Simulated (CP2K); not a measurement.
Consider formylcyclopropane at its PBE geometry (Å).

```xyz
11

O     2.0094   -0.7697   -0.3823
C     1.5462    0.2254    0.1683
C     0.1018    0.5150    0.3092
C    -0.8533   -0.6747    0.4453
C    -0.8310    0.0885   -0.8315
H     2.2311    0.9899    0.6100
H    -0.1499    1.4292    0.8452
H    -1.6945   -0.5465    1.1240
H    -0.3692   -1.6498    0.4559
H    -1.6549    0.7628   -1.0585
H    -0.3357   -0.3700   -1.6857
```

Method: CP2K XAS_TDP, all-electron GAPW, PBEh(45%), aug-cc-pVDZ, TDA, no relativity.

Q: Where do the O K-edge lines lie, and how strong are they?

Leading lines: O1 526.46 eV. The leading line of an atom is its first one with 35 % of the strongest within 2.5 eV of its lowest line over the strength cut. 

The first six lines of each atom computed with a strength over 0.0015:

| atom | energy (eV) | states | strength, one atom |
| --- | --- | --- | --- |
| O1 (bonded to C) | 526.46 | 1 | 0.0430 |
|  | 532.99 | 1 | 0.0018 |
|  | 534.03 | 1 | 0.0054 |
|  | 534.14 | 1 | 0.0020 |
|  | 534.43 | 1 | 0.0016 |
|  | 534.54 | 1 | 0.0041 |

Lines are vertical, at one geometry, with no vibrational structure. Without a correction of the core level, line positions, and the gaps between valence and Rydberg lines, follow the share of exact exchange. At this level such K lines come out 3 to 6 eV under measured ones. These values hold no scalar relativity, about 0.4 eV for O 1s. Rydberg lines, and the discretised continuum above threshold, depend on the basis and the box.

Measured cost: 59 s on 2 threads of Arm Neoverse V1, shared host (CP2K, core-level spectrum, PBEh(45%), all-electron, C4H6O, 11 atoms, basis aug-cc-pVDZ).

[Banner, clock and machine lines of the logs are left out without a mark of their own.]

[Logs are printed without paths, hosts, clocks, repeated set-up lines and the standing remarks that a program may print on its own settings, such as how far it seeks lower states.]

[Hosts, paths, dates, database ids (printed as entryN), source tags and the programs' standing remarks are cut or masked in the printed files.]
